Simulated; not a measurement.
Records of electronic-structure calculations.

### Work function of Ir(110): what the settings cost and change

The cell holds 7 atoms: 7 Ir. Cell: a = 3.840 Å, b = 2.715 Å, c = 26.146 Å, α = 90.0°, β = 90.0°, γ = 90.0°. Vacuum lies along c.

```yaml
method: plane-wave DFT, PBE, built-in PAW
program: unnamed code
settings_of_one_run: metal Ir, face 110, setting cutoff 200 eV
cost: 13 runs, 38 min in all on 2 threads of Arm Neoverse N1, shared host (the runs of this entry)
notes: The program’s warnings: cutoff below recommended, model core unresolved on the dense grid and vacuum density over bound. Against the finest mesh, 16 points along a, the coarser ones are off by -0.02 (2), -0.00 (4) and +0.00 (7) eV. The program marks the value as in doubt in “cutoff 200 eV”. The ladder’s slabs use the tabulated experimental lattice constant (two decimals; a low-temperature value for the alkali metals).
work_function_cutoff_200_ev: 5.566 eV
work_function_cutoff_420_ev: 5.031 eV
work_function_cutoff_600_ev: 5.032 eV
work_function_mesh_2x3: 5.006 eV
```

The run at the highest cutoff gives 5.03 eV, and the settings tried spread the value from 5.01 to 5.57 eV. Against 600 eV, a cutoff of 200 eV is off by +0.535 eV.

[Logs are printed without paths, hosts, clocks, repeated set-up lines and the standing remarks that a program may print on its own settings, such as how far it seeks lower states.]

[Hosts, paths, dates, database ids (printed as entryN), source tags and the programs' standing remarks are cut or masked in the printed files.]

[Maps of the electrostatic potential energy from the program leave out the sawtooth potential of an applied field or a dipole correction, so their vacuum need not be flat; planar profiles and work functions include it.]
